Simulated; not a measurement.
## Ionisation potential and electron affinity of ZrS2 (1T monolayer)

Wanted: ionisation potential and electron affinity of ZrS2 (1T monolayer) from density functionals and G0W0.

Method: density functionals and G0W0, plane waves, PAW, Coulomb interaction cut off across the vacuum.

This is a report of a sequence of runs, with most program output left out.

**1. Set-up**

The cell holds 3 atoms: 1 Zr and 2 S. Cell: a = 3.611 Å, b = 3.611 Å, c = 28.900 Å, α = 90.0°, β = 90.0°, γ = 120.0°. Vacuum lies along c.

The structure was relaxed with LDA. The runs that relaxed it are not among those shown. The default PAW set here is soft_2. Its files were made with PBE. The Coulomb interaction is cut off across the vacuum.

**2. LDA, 6×6×1 mesh**

The cheap functional maps the bands first; the places of the edges decide which points the dearer methods must see.

This step: DFT, LDA, plane waves, PAW.

input.yaml reads:

```yaml
crystal:
  lattice:
    - [3.6110148621, 0.0, 0.0]
    - [-1.8055074311, 3.127230604, 0.0]
    - [0.0, 0.0, 28.9]
  atoms:
    - { symbol: Zr, position: [0.0, 0.0, 0.5] }
    - { symbol: S, position: [0.3333333333, 0.6666666667, 0.5497185751] }
    - { symbol: S, position: [0.6666666667, 0.3333333333, 0.4502814249] }
  periodic: [true, true, false]
kpoints:
  mp_grid: { grid: [6, 6, 1] }
  band_path:
    path:
      - [0, 0, 0]
      - [0.5, 0, 0]
      - [0.3333333333333, 0.3333333333333, 0]
      - [0, 0, 0]
    npoints: 10
hamiltonian:
  xc: lda
scf:
  occupations: { method: fermi_dirac, width: 0.02 }
  n_extra_bands: 5
output:
  eigenvalues: true
  forces: true
  stress: true
  write_density: true
  write_potential: true
  elf: true
  volumetric_format: npy
```

On the command line:

```sh
dft run input.yaml --threads 3 --pin off --max-ram 92160MiB --backend cuda --events-out ev --progress --plain --runs-dir out --devices 1 --max-vram 13GiB
```

Wall time 11 s (1 × NVIDIA H100 80GB HBM3 (shared by 6 runs) with 3 threads of AMD EPYC 7R13 (Zen 3), shared host); peak memory 0.95 GiB.

Numbers from this step:

```
filled bands                    : 12
gap                             : 0.9785 eV
valence top at                  : Γ
conduction bottom at            : M
least direct gap                : 1.556 eV
cell height                     : 28.90 Å
thickness between outer atoms   : 2.874 Å
ionisation potential (top face) : 6.502 eV
electron affinity (top face)    : 5.524 eV
```

The gap is indirect, with the least direct gap 0.58 eV higher.

The planar mean of the electrostatic potential energy by height above the sheet's middle:

```csv
height above the sheet's middle (Å),planar mean of the electrostatic potential energy (eV)
-5.0,-5.5e-4
-4.5,-0.00244
-4.0,-0.0118
-3.5,-0.0579
-3.0,-0.292
-2.5,-1.45
-2.0,-6.58
-1.5,-11.2
-1.0,-12.4
-0.5,-15.3
0.0,-20.1
0.5,-15.3
1.0,-12.4
1.5,-11.2
2.0,-6.58
2.5,-1.45
3.0,-0.292
3.5,-0.0579
4.0,-0.0118
4.5,-0.00244
5.0,-5.5e-4
```

**3. r2SCAN, 9×9×1 mesh**

r2SCAN sits between gradient functionals and hybrids in what it does to gaps, at little more than semilocal cost.

This step: DFT, r2SCAN, plane waves, PAW.

input.yaml reads:

```yaml
crystal:
  lattice:
    - [3.6110148621, 0.0, 0.0]
    - [-1.8055074311, 3.127230604, 0.0]
    - [0.0, 0.0, 28.9]
  atoms:
    - { symbol: Zr, position: [0.0, 0.0, 0.5] }
    - { symbol: S, position: [0.3333333333, 0.6666666667, 0.5497185751] }
    - { symbol: S, position: [0.6666666667, 0.3333333333, 0.4502814249] }
  periodic: [true, true, false]
kpoints:
  mp_grid: { grid: [9, 9, 1] }
  band_path:
    path: [[0.0, 0.0, 0.0], [0.5, 0.0, 0.0], [0.3333333333, 0.3333333333, 0.0]]
    npoints: 1
hamiltonian:
  xc: r2scan
scf:
  occupations: { method: fixed }
  n_extra_bands: 5
output:
  eigenvalues: true
  forces: true
  stress: true
```

Wall time 12 s (1 × NVIDIA H100 80GB HBM3 (shared by 6 runs) with 3 threads); peak memory 1.4 GiB; 6.7 s of CPU time.

This step gave:

```yaml
gap: 1.429 eV
valence_top_at: Γ
conduction_bottom_at: M
least_direct_gap: 2.014 eV
cell_height: 28.90 Å
thickness_between_outer_atoms: 2.874 Å
ionisation_potential_top_face: 6.674 eV
electron_affinity_top_face: 5.245 eV
```

The gap stands +0.45 eV against LDA.

**4. HSE06, 6×6×1 mesh**

HSE06 mixes in a quarter of exact exchange at short range. Exchange couples all pairs of k points, which makes a full band path dear, so levels are read on the mesh and at chosen points.

This step: DFT, HSE06, plane waves, PAW.

Changes to input.yaml since step 3:

```diff
@@ -11,3 +11,3 @@
 kpoints:
-  mp_grid: { grid: [9, 9, 1] }
+  mp_grid: { grid: [6, 6, 1] }
   band_path:
@@ -16,3 +16,3 @@
 hamiltonian:
-  xc: r2scan
+  xc: hse06
 scf:
@@ -20,5 +20,4 @@
   n_extra_bands: 5
+  convergence: { dr2_threshold: 1.0e-10 }
 output:
   eigenvalues: true
-  forces: true
-  stress: true
```

Elapsed: 22 s, on 1 × NVIDIA H100 80GB HBM3 (shared by 6 runs) with 3 threads; peak memory 1.5 GiB; 16 s of CPU time.

This step gave:

- gap: 1.903 eV
- valence top at: Γ
- conduction bottom at: M
- least direct gap: 2.580 eV
- ionisation potential (top face): 6.983 eV
- electron affinity (top face): 5.081 eV

The gap stands +0.92 eV against LDA.

**5. PBE0, 6×6×1 mesh**

PBE0 keeps its quarter of exact exchange at all distances, which suits crystals with ε∞ near 4 best.

This step: DFT, PBE0, plane waves, PAW.

Changes to input.yaml since step 4:

```diff
@@ -16,3 +16,3 @@
 hamiltonian:
-  xc: hse06
+  xc: pbe0
 scf:
@@ -20,3 +20,2 @@
   n_extra_bands: 5
-  convergence: { dr2_threshold: 1.0e-10 }
 output:
```

Run time: 18 s. Hardware: 1 × NVIDIA H100 80GB HBM3 (shared by 6 runs) with 3 threads; peak memory 1.5 GiB; 17 s of CPU time.

Numbers from this step:

| Property | Result |
| --- | --- |
| gap | 2.583 eV |
| valence top at | Γ |
| conduction bottom at | M |
| least direct gap | 3.260 eV |
| ionisation potential (top face) | 7.326 eV |
| electron affinity (top face) | 4.742 eV |

The gap stands +1.61 eV against LDA.

**6. G0W0@LDA, 152 bands, 6×6×1 mesh**

G0W0 replaces the xc potential by the self-energy, built once from these orbitals. Only a window of levels is corrected, while the sums run over the empty bands that the input names.

This step: G0W0 on LDA, plane waves, PAW.

Changes to input.yaml since step 5:

```diff
@@ -12,11 +12,11 @@
   mp_grid: { grid: [6, 6, 1] }
-  band_path:
-    path: [[0.0, 0.0, 0.0], [0.5, 0.0, 0.0], [0.3333333333, 0.3333333333, 0.0]]
-    npoints: 1
 hamiltonian:
-  xc: pbe0
+  xc: lda
 scf:
   occupations: { method: fixed }
-  n_extra_bands: 5
-output:
-  eigenvalues: true
+gw:
+  n_empty_bands: 140
+  ecut_chi: 33.0
+  qp_bands: [v2, c2]
+  qp_kpoints: band_edges
+  screening: { model: contour_deformation }
```

Elapsed: 11 s, on 1 × NVIDIA H100 80GB HBM3 (shared by 6 runs) with 3 threads; peak memory 1.2 GiB; 12 s of CPU time.

Numbers from this step:

- bands summed: 152
- plane waves in the screening matrix: 141
- G0W0 gap on the mesh: 2.025 eV
- k of the valence top: 0, 0, 0
- k of the conduction bottom: 0, -0.5, 0
- starting gap on the mesh: 0.9784 eV
- least direct G0W0 gap on the computed points: 2.774 eV

The gap on the mesh goes from 0.98 eV to 2.03 eV, a correction of +1.05 eV. Between the two edge states, bare exchange in place of the xc potential would open the gap by 6.81 eV, and correlation takes back 5.77 eV.

**7. G0W0@LDA, 409 bands, 6×6×1 mesh**

Another rung: the empty bands reach about as high as the screening cutoff, so the two stay in balance.

Changes to input.yaml since step 6:

```diff
@@ -17,4 +17,4 @@
 gw:
-  n_empty_bands: 140
-  ecut_chi: 33.0
+  n_empty_bands: 397
+  ecut_chi: 66.0
   qp_bands: [v2, c2]
```

Run time: 21 s. Hardware: 1 × NVIDIA H100 80GB HBM3 (shared by 6 runs) with 3 threads; peak memory 1.7 GiB.

This step gave:

- bands summed: 409
- plane waves in the screening matrix: 417
- G0W0 gap on the mesh: 2.079 eV
- k of the valence top: 0, 0, 0
- k of the conduction bottom: 0, -0.5, 0
- starting gap on the mesh: 0.9784 eV
- least direct G0W0 gap on the computed points: 2.808 eV

Against the run with 6×6×1 mesh, 140 empty bands, screening to 33 eV, the gap moves by +0.05 eV.

**8. G0W0@LDA, 866 bands, 6×6×1 mesh**

Changes to input.yaml since step 7:

```diff
@@ -16,5 +16,6 @@
   occupations: { method: fixed }
+  convergence: { dr2_threshold: 1.0e-10 }
 gw:
-  n_empty_bands: 397
-  ecut_chi: 66.0
+  n_empty_bands: 854
+  ecut_chi: 110.0
   qp_bands: [v2, c2]
```

Wall time 43 s (1 × NVIDIA H100 80GB HBM3 (shared by 6 runs) with 3 threads); peak memory 2.7 GiB.

Numbers from this step:

- bands summed: 866
- plane waves in the screening matrix: 823
- G0W0 gap on the mesh: 2.172 eV
- k of the valence top: 0, 0, 0
- k of the conduction bottom: 0, -0.5, 0
- starting gap on the mesh: 0.9784 eV
- least direct G0W0 gap on the computed points: 2.894 eV

Against the run with 6×6×1 mesh, 397 empty bands, screening to 66 eV, the gap moves by +0.09 eV.

**9. G0W0@LDA, 1582 bands, 6×6×1 mesh**

Changes to input.yaml since step 8:

```diff
@@ -16,6 +16,5 @@
   occupations: { method: fixed }
-  convergence: { dr2_threshold: 1.0e-10 }
 gw:
-  n_empty_bands: 854
-  ecut_chi: 110.0
+  n_empty_bands: 1570
+  ecut_chi: 165.0
   qp_bands: [v2, c2]
```

Run time: 1.8 min. Hardware: 1 × NVIDIA H100 80GB HBM3 (shared by 6 runs) with 3 threads; peak memory 5.4 GiB; 3.1 min of CPU time.

This step gave:

| Quantity | Value |
| --- | --- |
| bands summed | 1582 |
| plane waves in the screening matrix | 1561 |
| G0W0 gap on the mesh | 2.226 eV |
| k of the valence top | 0, 0, 0 |
| k of the conduction bottom | 0, -0.5, 0 |
| starting gap on the mesh | 0.9784 eV |
| least direct G0W0 gap on the computed points | 2.949 eV |

Against the run with 6×6×1 mesh, 854 empty bands, screening to 110 eV, the gap moves by +0.05 eV.

**10. Edges on one scale**

Energies in eV below the vacuum level of the top face. Times are wall times on 1 × NVIDIA H100 80GB HBM3 (shared by 6 runs) with 3 threads of AMD EPYC 7R13 (Zen 3), shared host, good to a factor of about two.

```csv
level,mesh,ionisation potential,electron affinity,difference,time
LDA,6×6×1,6.50,5.52,0.98,11 s
r2SCAN,9×9×1,6.67,5.24,1.43,12 s
HSE06,6×6×1,6.98,5.08,1.90,22 s
PBE0,6×6×1,7.33,4.74,2.58,18 s
"G0W0@LDA, 152 bands",6×6×1,6.42,4.39,2.03,11 s
"G0W0@LDA, 409 bands",6×6×1,6.74,4.66,2.08,21 s
"G0W0@LDA, 866 bands",6×6×1,6.98,4.80,2.17,43 s
"G0W0@LDA, 1582 bands",6×6×1,7.12,4.89,2.23,1.8 min
```

**11. Results**

| Quantity | Value |
| --- | --- |
| LDA | IP 6.50 eV, EA 5.52 eV |
| r2SCAN | IP 6.67 eV, EA 5.24 eV |
| HSE06 | IP 6.98 eV, EA 5.08 eV |
| PBE0 | IP 7.33 eV, EA 4.74 eV |
| G0W0@LDA, 1582 bands (short of the band limit) | IP 7.12 eV, EA 4.89 eV |
| estimated G0W0 limit | IP 7.29 eV, EA 5.00 eV |
| known limits | not at the basis limit; coarse mesh for a sheet; no spin-orbit coupling |

**Reading.** From 152 to 1582 bands the ionisation potential grows by +0.70 eV while the gap changes by +0.20 eV. A line in one over the bands estimates limits of 7.29 eV and 5.00 eV; the pair below gives 7.19 eV for the first, so the estimate is still climbing and is likely low. Against LDA, G0W0 at that limit moves the valence edge by −0.79 eV and the conduction edge by +0.52 eV. Absolute G0W0 levels, the valence edge above all, usually converge more slowly with bands than the gap, and all values hold for this one mesh. The mesh in the plane is coarse for a sheet; gap and any exciton binding can still move on denser ones. The many-body steps are scalar-relativistic: spin-orbit coupling is not in them.

[Paths, hosts, dates, memory and timing lines, banners, echoed tables and standing remarks are left out of the program output.]

[Logs are printed without paths, hosts, clocks, repeated set-up lines and the standing remarks that a program may print on its own settings, such as how far it seeks lower states.]

[Runs of the session that timed out or met a known fault of the program may be left out.]

[Cells called generated may have been cut or substituted from an entry of the Crystallography Open Database or the Materials Project.]

[Hosts, paths, dates, database ids (printed as entryN), source tags and the programs' standing remarks are cut or masked in the printed files.]
